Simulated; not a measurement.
# Thickness series of a ZrC/YN/Sc junction, part 4 of 6

How fast does the current through ZrC/YN/Sc fall with each added layer? The lower electrode is ZrC rock salt(111), the upper one Sc hcp(0001); the barrier is YN rock salt(111) (Y and N faces). In the first transport cell, after relaxation, the nearest pair of electrode and barrier is C–Y at 2.50 Å, at a slant, at the lower face and Sc–N at 2.20 Å, at a slant, at the upper one. All share a net of side 3.33 Å, which strains the lower electrode by +0.0 %, the upper one by +0.3 % and the barrier by -4.1 %, against typed lattice constants near PBE's. The first steps treat the bulk electrodes alone.

PBE DFT, plane waves, PAW files (the session's first sound run).

So far, transmission at the Fermi level (a spin, zone mean): step 5 (transmission over a wide range of energy) 0.0110.

### 6. Conductance, atomic planes in the barrier 4, gap between the electrodes 7.15 Å

Level of this step: PBE DFT, plane waves, PAW files; ballistic transmission by layer matching between semi-infinite leads.

System of this step: ZrC/YN/Sc. The cell holds 30 atoms: 8 C, 7 Zr, 2 Y, 2 N and 11 Sc. Its edges and angles: a = 3.330 Å, b = 3.330 Å, c = 66.242 Å, α = 90.0°, β = 90.0°, γ = 120.0°. Regions: left electrode, 15 atoms (8 C and 7 Zr); barrier, 4 atoms (2 Y and 2 N); right electrode, 11 atoms (11 Sc). Vacuum lies along c.

The conductance needs T(E) within ten thermal energies of the Fermi level, on steps under 1.5 kT, and a finer mesh (30×30), since the current can rest on few wavevectors.

Input file input.yaml:

```yaml
crystal:
  lattice:
    - [3.33, 0.0, 0.0]
    - [-1.665, 2.8838645946, 0.0]
    - [0.0, 0.0, 66.242067147]
  atoms:
    - { symbol: C, position: [0.66666667, 0.33333333, 0.1056730308] }
    - { symbol: Zr, position: [0.0, 0.0, 0.1261934915] }
    - { symbol: C, position: [0.33333333, 0.66666667, 0.1467139521] }
    - { symbol: Zr, position: [0.66666667, 0.33333333, 0.1672344128] }
    - { symbol: C, position: [0.0, 0.0, 0.1877548735] }
    - { symbol: Zr, position: [0.33333333, 0.66666667, 0.2082753342] }
    - { symbol: C, position: [0.66666667, 0.33333333, 0.2287957949] }
    - { symbol: Zr, position: [0.0, 0.0, 0.2493162556] }
    - { symbol: C, position: [0.33333333, 0.66666667, 0.2698367163] }
    - { symbol: Zr, position: [0.66666667, 0.33333333, 0.290357177] }
    - { symbol: C, position: [0.0, 0.0, 0.3108776377] }
    - { symbol: Zr, position: [0.33333333, 0.66666667, 0.3313980983] }
    - { symbol: C, position: [0.66666667, 0.33333333, 0.351918559] }
    - { symbol: Zr, position: [0.0, 0.0, 0.3724390197] }
    - { symbol: C, position: [0.33333333, 0.66666667, 0.3905967768] }
    - { symbol: "Y", position: [0.66666667, 0.33333333, 0.4147220242] }
    - { symbol: "N", position: [0.0, 0.0, 0.4368534281] }
    - { symbol: "Y", position: [0.33333333, 0.66666667, 0.4577330366] }
    - { symbol: "N", position: [0.66666667, 0.33333333, 0.482418694] }
    - { symbol: Sc, position: [0.0, 0.0, 0.4985165369] }
    - { symbol: Sc, position: [0.33333333, 0.66666667, 0.5428409535] }
    - { symbol: Sc, position: [0.0, 0.0, 0.5818949552] }
    - { symbol: Sc, position: [0.33333333, 0.66666667, 0.620948957] }
    - { symbol: Sc, position: [0.0, 0.0, 0.6600029587] }
    - { symbol: Sc, position: [0.33333333, 0.66666667, 0.6990569605] }
    - { symbol: Sc, position: [0.0, 0.0, 0.7381109622] }
    - { symbol: Sc, position: [0.33333333, 0.66666667, 0.777164964] }
    - { symbol: Sc, position: [0.0, 0.0, 0.8162189657] }
    - { symbol: Sc, position: [0.33333333, 0.66666667, 0.8552729675] }
    - { symbol: Sc, position: [0.0, 0.0, 0.8943269692] }
kpoints:
  mp_grid: { grid: [12, 12, 1] }
scf:
  occupations: { method: fermi_dirac, width: 0.1 }
  max_iter: 150
hamiltonian:
  xc: pbe
output:
  transmission:
    kmesh: [30, 30]
    e_range: [-0.26, 0.27]
    de: 0.0375
    leads: [[6, 8], [24, 26]]
```

Run with:

```sh
> dft run input.yaml --threads 4 --pin off --max-ram 10240MiB --backend cpu --events-out ev --progress --plain --runs-dir out
```

Numbers of over 12 decimals in the logs are rounded to 6 here.

The program printed:

```text
[...]
Crystal: 30 atoms, lattice volume = 636.140 Å³
Basis set: ecut = 420 eV, 12617 PW (Γ)
Bands: 165, of which v1, the nominal top of the filled ones, is band 135 counted from 1 (134 counted from 0)
Symmetry: 6 space group operations
[...]
k-points: 19 of 144 (time reversal used)
[...]
SCF iter   1: F=—  HF=-63276.034073 eV  |F-HF|=—  |Δ(HF+E_count)|=         —  Δρ=4.36e-2  dr2=4.08e3  ethr=1.77e-3  ⟨swp⟩=8.4  Hψ=14082  notcnv=0
[...]
SCF iter  16: F=-63267.764880 eV  HF=-63267.764880 eV  |F-HF|=3.27e-8  |Δ(HF+E_count)|=   1.66e-8  Δρ=1.22e-6  dr2=4.94e-8  ethr=3.72e-11  ⟨swp⟩=13.2  Hψ=8426  notcnv=0
SCF 1 converged in 16 iterations: F = -63267.764880 eV  dr2 = 4.94e-8
[...]
transmission: 497 of 4914 steps passed
transmission: 983 of 4914 steps passed
[...]
transmission: 4914 of 4914 steps passed
SCF converged after 16 iterations
Free energy (F): -63267.764880 eV
[...]
Internal energy: -63266.880963 eV  (E = F + TS)
E sigma→0 (E₀):  -63267.322921 eV
Entropy (-TS):   -0.883917 eV (-29.464 meV/atom)
Fermi energy:    8.543842 eV
[...]
--- Band table (eV; the first three rows and the last of 19) ---
  k-point 0: bands = [... 131 lower, 9.1917, 9.2767, 9.3507, 9.5637, 9.5637, 9.5702, 9.8154, 9.8806, ... 26 higher]
  k-point 1: bands = [... 131 lower, 8.9993, 9.0569, 9.0869, 9.2473, 9.2634, 9.4985, 9.6873, 9.7359, ... 26 higher]
  k-point 2: bands = [... 131 lower, 8.7358, 8.7531, 8.7545, 8.8729, 9.0777, 9.1933, 9.3184, 9.4160, ... 26 higher]
  k-point 18: bands = [... 131 lower, 8.1437, 8.1468, 8.1518, 8.1890, 8.2672, 8.2829, 8.3373, 8.5347, ... 26 higher]
--- Transmission ---
  basis      : 85 plane waves across, 54 finite elements along
  points     : 91, standing for a mesh of 30 x 30
  filling    : by the input's occupations and mesh, since the crystals that have channels conduct as metals do. If one of these is a semiconductor, that mesh has misplaced its level
[...]
crystal 0  : Zr1C1, at the sites [6, 8], period 2.7186 Å, over 19.03 Å; its Hamiltonian steps by up to 55.9 meV: too much for a lead, lay more layers or, if its atoms are ordered, name the step of that order
[...]
filled         : 7.8 meV over the level at which it is neutral
    channels       : 3.000000e-1 a spin
    conductance    : 2.4998e14 S/m² at 300 K; may be off by some 0.0 % by where its bands' edges are placed, 8.4 % from the k-mesh, 1.3 % from the distance to neutral
    slowest decay  : 0.0210 /Å at (0.4333, 0.0333)
[...]
filled         : 3.5 meV under the level at which it is neutral
    channels       : 1.406667e0 a spin
[...]
slowest decay  : 0.0085 /Å at (0.1333, 0.1000)
  junction   : crystal 0 to crystal 1, 16.37 to 43.12 Å
    transmission   : 3.582514e-2 a spin
    conductance    : 2.9949e13 S/m² at 300 K (3.1611e13 on every other point, 3.0683e13 on every other energy)
    error estimate : 2.5 % from the energy spacing and 6.4 % from band edges of the leads and from resonances (wavevectors taken as independent; lower de), 21.6 % from the k-mesh, 138.3 % from the steps of its leads' Hamiltonians or their offsets (lay more layers), 9.8 % from the distance to neutral
    resistance     : 3.0953e-2 Ω µm² beyond half of each lead's own
```

Elapsed: 4.3 min, on 4 threads of Arm Neoverse V2, shared host; peak memory 3.1 GiB.

Numbers from this step:

```yaml
free_energy: -63267.7649 eV
fermi_energy: 8.544 eV
transmission_at_the_fermi_level_a_spin_zone_mean: 0.03583
channels_of_the_lower_lead: 0.3
channels_of_the_upper_lead: 1.407
potential_step_in_the_lower_lead: 55.9 meV
ballistic_conductance_of_the_lower_lead: 2.50e14 S/m²
potential_step_in_the_upper_lead: 41.4 meV
ballistic_conductance_of_the_upper_lead: 1.15e15 S/m²
junction_conductance: 2.99e13 S/m²
error_estimates_by_source_in_the_log_s_order: 2.5, 6.4, 21.6, 138.3, 9.8 %
resistance_area_product_beyond_the_leads: 0.03095 Ω um²
```

One spin. The transmission, zone mean by energy, zero at the Fermi level:

| energy (eV) | transmission, zone mean |
| --- | --- |
| -0.260 | 0.00321 |
| -0.223 | 0.00335 |
| -0.185 | 0.00284 |
| -0.147 | 0.00386 |
| -0.110 | 0.00573 |
| -0.072 | 0.00971 |
| -0.035 | 0.0165 |
| 0.003 | 0.0358 |
| 0.040 | 0.0658 |
| 0.077 | 0.0746 |
| 0.115 | 0.0764 |
| 0.152 | 0.0542 |
| 0.190 | 0.0602 |
| 0.228 | 0.0534 |
| 0.265 | 0.0543 |

One spin. Table of open channels, zone mean by energy, zero at the Fermi level:

```csv
energy (eV),lower lead,upper lead
-0.260,0.347,1.12
-0.223,0.32,1.16
-0.185,0.327,1.25
-0.147,0.32,1.26
-0.110,0.307,1.3
-0.072,0.273,1.39
-0.035,0.307,1.41
0.003,0.3,1.41
0.040,0.34,1.44
0.077,0.353,1.47
0.115,0.38,1.41
0.152,0.393,1.11
0.190,0.4,0.72
0.228,0.427,0.64
0.265,0.467,0.591
```

Transmission over k1 and k2. At 0.0025 eV from the Fermi level.

Ten even steps from '_' (0.000) to '@' (0.560), each cell a mean:
```
______..____________________..______________________________
____::--==++______________++**..::__________________________
______##--**--____________****::##__________________________
______##++::--..____________--..++@@________________________
________::::....____________....::::________________________
____________________________________________________________
____________________________________________________________
____________________________________________________________
______::..______________________________________..::________
____..@@++::__________________________________..==%%==..____
____::----::....______________________________..::::--::____
______--**##==..________________________________..--++@@--__
__________++::______________________________________::++____
____________________________________________________________
____________________________________________________________
____________________________________________________________
__________________________..::..______________......________
__________________________##==..::____________..::--++==____
__________________________--##..++--____________====--@@____
____________________________--..##%%______________%%**::--__
________________________________::____________________::____
____________________________________________________________
```
Columns: k1 (b1) from -0.5 to 0.467; rows upwards: k2 (b2) from -0.5 to 0.467.

G = 3.0e13 S/m² (1/G = 0.0334 Ω µm²). The largest error estimate is 138 %, from the leads' potential steps. In the worse lead the potential repeats within 56 meV, which the program flags as too much for a lead, so G carries that doubt. By hand, Landauer's formula with T at one energy: G = (e²/h) ΣT / A = 3.874e-5 S × 0.0717 / 9.603 Å² = 2.9e13 S/m², with T summed over both spins. The printed value averages T over the Fermi window and is 1.0 times this.

### 7. Conductance, 32 atoms

System of this step: ZrC/YN/Sc. The cell holds 32 atoms: 8 C, 7 Zr, 3 Y, 3 N and 11 Sc. Its edges and angles: a = 3.330 Å, b = 3.330 Å, c = 69.098 Å, α = 90.0°, β = 90.0°, γ = 120.0°. Regions: left electrode, 15 atoms (8 C and 7 Zr); barrier, 6 atoms (3 Y and 3 N); right electrode, 11 atoms (11 Sc). Vacuum lies along c.

Barrier layers are added or taken out in the middle, and the relaxed faces stay.

Input file input.yaml:

```yaml
crystal:
  lattice:
    - [3.33, 0.0, 0.0]
    - [-1.665, 2.8838645946, 0.0]
    - [0.0, 0.0, 69.0978396183]
  atoms:
    - { symbol: C, position: [0.66666667, 0.33333333, 0.1013056275] }
    - { symbol: Zr, position: [0.0, 0.0, 0.1209779898] }
    - { symbol: C, position: [0.33333333, 0.66666667, 0.1406503521] }
    - { symbol: Zr, position: [0.66666667, 0.33333333, 0.1603227144] }
    - { symbol: C, position: [0.0, 0.0, 0.1799950767] }
    - { symbol: Zr, position: [0.33333333, 0.66666667, 0.199667439] }
    - { symbol: C, position: [0.66666667, 0.33333333, 0.2193398013] }
    - { symbol: Zr, position: [0.0, 0.0, 0.2390121635] }
    - { symbol: C, position: [0.33333333, 0.66666667, 0.2586845258] }
    - { symbol: Zr, position: [0.66666667, 0.33333333, 0.2783568881] }
    - { symbol: C, position: [0.0, 0.0, 0.2980292504] }
    - { symbol: Zr, position: [0.33333333, 0.66666667, 0.3177016127] }
    - { symbol: C, position: [0.66666667, 0.33333333, 0.337373975] }
    - { symbol: Zr, position: [0.0, 0.0, 0.3570463373] }
    - { symbol: C, position: [0.33333333, 0.66666667, 0.3744536451] }
    - { symbol: "Y", position: [0.66666667, 0.33333333, 0.3975818104] }
    - { symbol: "N", position: [0.0, 0.0, 0.4187985366] }
    - { symbol: "Y", position: [0.33333333, 0.66666667, 0.4388152034] }
    - { symbol: "N", position: [0.66666667, 0.33333333, 0.4609573015] }
    - { symbol: "Y", position: [0.0, 0.0, 0.4801446065] }
    - { symbol: "N", position: [0.33333333, 0.66666667, 0.5038100205] }
    - { symbol: Sc, position: [0.66666667, 0.33333333, 0.5192425491] }
    - { symbol: Sc, position: [0.0, 0.0, 0.561735064] }
    - { symbol: Sc, position: [0.66666667, 0.33333333, 0.5991749872] }
    - { symbol: Sc, position: [0.0, 0.0, 0.6366149103] }
    - { symbol: Sc, position: [0.66666667, 0.33333333, 0.6740548335] }
    - { symbol: Sc, position: [0.0, 0.0, 0.7114947567] }
    - { symbol: Sc, position: [0.66666667, 0.33333333, 0.7489346798] }
    - { symbol: Sc, position: [0.0, 0.0, 0.786374603] }
    - { symbol: Sc, position: [0.66666667, 0.33333333, 0.8238145262] }
    - { symbol: Sc, position: [0.0, 0.0, 0.8612544494] }
    - { symbol: Sc, position: [0.66666667, 0.33333333, 0.8986943725] }
kpoints:
  mp_grid: { grid: [12, 12, 1] }
scf:
  occupations: { method: fermi_dirac, width: 0.1 }
  max_iter: 150
hamiltonian:
  xc: pbe
output:
  transmission:
    kmesh: [30, 30]
    e_range: [-0.26, 0.27]
    de: 0.0375
    leads: [[6, 8], [26, 28]]
```

The program printed:

```text
[...]
Crystal: 32 atoms, lattice volume = 663.565 Å³
Basis set: ecut = 420 eV, 13155 PW (Γ)
Bands: 175, of which v1, the nominal top of the filled ones, is band 143 counted from 1 (142 counted from 0)
Symmetry: 6 space group operations
[...]
k-points: 19 of 144 (time reversal used)
[...]
SCF iter   1: F=—  HF=-67512.465141 eV  |F-HF|=—  |Δ(HF+E_count)|=         —  Δρ=4.29e-2  dr2=4.51e3  ethr=1.77e-3  ⟨swp⟩=8.3  Hψ=15036  notcnv=0
[...]
SCF iter  17: F=-67503.720871 eV  HF=-67503.720871 eV  |F-HF|=1.12e-8  |Δ(HF+E_count)|=   4.66e-9  Δρ=7.92e-7  dr2=1.72e-8  ethr=3.51e-11  ⟨swp⟩=2.0  Hψ=6114  notcnv=0
SCF 1 converged in 17 iterations: F = -67503.720871 eV  dr2 = 1.72e-8
[...]
transmission: 524 of 5187 steps passed
transmission: 1045 of 5187 steps passed
[...]
transmission: 5187 of 5187 steps passed
SCF converged after 17 iterations
Free energy (F): -67503.720871 eV
[...]
Internal energy: -67502.828191 eV  (E = F + TS)
E sigma→0 (E₀):  -67503.274531 eV
Entropy (-TS):   -0.892680 eV (-27.896 meV/atom)
Fermi energy:    8.751754 eV
[...]
--- Band table (eV; the first three rows and the last of 19) ---
  k-point 0: bands = [... 139 lower, 9.3999, 9.5101, 9.5581, 9.7781, 9.7827, 9.7827, 10.0240, 10.0934, ... 28 higher]
  k-point 1: bands = [... 139 lower, 9.2073, 9.2676, 9.2949, 9.4630, 9.4717, 9.7071, 9.9089, 9.9441, ... 28 higher]
  k-point 2: bands = [... 139 lower, 8.9439, 8.9616, 8.9717, 9.0809, 9.2861, 9.4221, 9.5259, 9.6239, ... 28 higher]
  k-point 18: bands = [... 139 lower, 8.3516, 8.3547, 8.3600, 8.3962, 8.4752, 8.4909, 8.5445, 8.7426, ... 28 higher]
--- Transmission ---
  basis      : 85 plane waves across, 57 finite elements along
  points     : 91, standing for a mesh of 30 x 30
[...]
filled         : 2.4 meV over the level at which it is neutral
    channels       : 3.000000e-1 a spin
[...]
slowest decay  : 0.0211 /Å at (0.4667, 0.0333)
[...]
filled         : 3.5 meV under the level at which it is neutral
    channels       : 1.406667e0 a spin
[...]
slowest decay  : 0.0089 /Å at (0.1333, 0.1000)
  junction   : crystal 0 to crystal 1, 16.66 to 45.98 Å
    transmission   : 3.911049e-2 a spin
[...]
resistance     : 2.9512e-2 Ω µm² beyond half of each lead's own
```

Run time: 4.8 min. Hardware: 4 threads; peak memory 3.5 GiB.

This step gave:

* free energy: -67503.7209 eV
* Fermi energy: 8.752 eV
* transmission at the Fermi level (a spin, zone mean): 0.03911
* potential step in the lower lead: 51 meV
* ballistic conductance of the lower lead: 2.47e14 S/m²
* potential step in the upper lead: 41.2 meV
* junction conductance: 3.13e13 S/m²
* error estimates by source, in the log's order: 0.1, 0.4, 26.7, 151.8, 4.8 %
* resistance-area product beyond the leads: 0.02951 Ω um²

One spin. Table of transmission, zone mean by energy, zero at the Fermi level:

```
energy (eV)  transmission, zone mean
     -0.260                  0.00376
     -0.223                  0.00384
     -0.185                  0.00338
     -0.147                  0.00287
     -0.110                  0.00402
     -0.072                  0.00802
     -0.035                   0.0151
      0.003                   0.0391
      0.040                   0.0688
      0.077                   0.0813
      0.115                   0.0733
      0.152                   0.0539
      0.190                   0.0549
      0.228                   0.0495
      0.265                   0.0500
```

One spin. Open channels, zone mean against energy, zero at the Fermi level:

```
energy (eV)  lower lead  upper lead
     -0.260       0.347        1.12
     -0.223        0.32        1.16
     -0.185       0.333        1.25
     -0.147        0.32        1.26
     -0.110       0.293         1.3
     -0.072       0.273        1.39
     -0.035       0.293        1.41
      0.003         0.3        1.41
      0.040        0.34        1.44
      0.077       0.353        1.47
      0.115       0.367        1.41
      0.152       0.393        1.11
      0.190       0.387        0.72
      0.228       0.427        0.64
      0.265       0.467       0.591
```

Transmission over k1 and k2. At 0.0025 eV from the Fermi level.

Values, 12 rows by 16 columns, each cell a mean:
```
0.000 0.135 0.147 0.025 0.000 0.000 0.008 0.217 0.077 0.005 0.000 0.000 0.000 0.000 0.000 0.000
0.000 0.276 0.401 0.141 0.002 0.000 0.013 0.304 0.334 0.170 0.000 0.000 0.000 0.000 0.000 0.000
0.000 0.000 0.059 0.053 0.011 0.000 0.000 0.011 0.070 0.041 0.000 0.000 0.000 0.000 0.000 0.000
0.000 0.000 0.000 0.000 0.001 0.000 0.000 0.000 0.001 0.000 0.000 0.000 0.000 0.000 0.000 0.000
0.000 0.050 0.033 0.001 0.000 0.000 0.000 0.000 0.000 0.000 0.000 0.000 0.008 0.076 0.000 0.000
0.000 0.302 0.251 0.056 0.006 0.000 0.000 0.000 0.000 0.000 0.000 0.002 0.048 0.276 0.269 0.020
0.000 0.058 0.323 0.163 0.009 0.000 0.000 0.000 0.000 0.000 0.000 0.000 0.005 0.082 0.398 0.068
0.000 0.000 0.000 0.000 0.000 0.000 0.000 0.000 0.000 0.000 0.000 0.000 0.000 0.000 0.000 0.000
0.000 0.000 0.000 0.000 0.000 0.000 0.000 0.008 0.005 0.000 0.000 0.001 0.008 0.005 0.000 0.000
0.000 0.000 0.000 0.000 0.000 0.000 0.021 0.284 0.087 0.011 0.000 0.000 0.042 0.135 0.226 0.000
0.000 0.000 0.000 0.000 0.000 0.000 0.000 0.240 0.344 0.200 0.000 0.000 0.011 0.294 0.401 0.078
0.000 0.000 0.000 0.000 0.000 0.000 0.000 0.000 0.045 0.005 0.000 0.000 0.000 0.000 0.040 0.010
```
Columns: k1 (b1) from -0.5 to 0.467; rows upwards: k2 (b2) from -0.5 to 0.467.

G = 3.1e13 S/m² (1/G = 0.0320 Ω µm²), 1.0 times the step before of this kind, a change inside the error estimates. The largest error estimate is 152 %, from the leads' potential steps. In the worse lead the potential repeats within 51 meV, which the program flags as too much for a lead, so G carries that doubt.

(Part 4 of 6 ends here.)

[Logs are printed without paths, hosts, clocks, repeated set-up lines and the standing remarks that a program may print on its own settings, such as how far it seeks lower states.]

[Hosts, paths, dates, database ids (printed as entryN), source tags and the programs' standing remarks are cut or masked in the printed files.]
